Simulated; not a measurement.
Records of electronic-structure calculations.

## Screened interactions in WO2 (1T sheet)

The cell holds 3 atoms: 1 W and 2 O. Its edges and angles: a = 2.865 Å, b = 2.865 Å, c = 28.793 Å, α = 90.0°, β = 90.0°, γ = 120.0°. Vacuum lies along c.

```xyz
3
Lattice="0.0000 2.0258 2.0258 2.0258 -2.0258 0.0000 16.6236 16.6236 -16.6236" Properties=species:S:1:pos:R:3
W     5.3395    5.3395   -5.3395
O     7.3666    5.3407   -5.3407
O     5.3382    5.3382   -3.3124
```

```
method              : DFT, LDA, plane waves, PAW (and 1 further level or step)
program             : unnamed code
settings of one run : cutoff 420 eV, 12×12×1 k-mesh, smearing width 0.08 eV, default PAW, coordination {"W": "octahedral"}, magnetic state non-magnetic by constraint
cost                : 3 runs, 3.3 min in all on 4 threads of Arm Neoverse V2, shared host (the runs of this entry)
notes               : The program’s warnings: xc potential rough in thin density. The structure was relaxed with LDA. Limits: no spin-orbit coupling. The bands cross the Fermi level under this constraint, which need not be the crystal’s state: magnetic order, correlation or a lattice distortion may open a gap. Spin-orbit coupling, which is strong for atoms this heavy, is left out.
W t2g               : U 4.10 eV, U′ 3.50 eV, J 0.28 eV, bare V 11.0 eV
W t2g + anion p     : U 6.40 eV, U′ 5.50 eV, J 0.45 eV, bare V 13.7 eV
method              : constrained RPA on non-magnetic LDA, 6×6×1 mesh, static; search for lower states off
```

For W t2g, screening cuts the on-site interaction from 11.02 eV to 4.10 eV (37 %), while J goes only from 0.39 eV to 0.28 eV: the monopole is screened far more than the multipoles. U − 2J differs from U′ by +0.04 eV, so the Kanamori relation holds well.

[Paths, hosts, dates, memory and timing lines, banners, echoed tables and standing remarks are left out of the program output.]

[Logs are printed without paths, hosts, clocks, repeated set-up lines and the standing remarks that a program may print on its own settings, such as how far it seeks lower states.]

[Runs of the session that timed out or met a known fault of the program may be left out.]

[Hosts, paths, dates, database ids (printed as entryN), source tags and the programs' standing remarks are cut or masked in the printed files.]
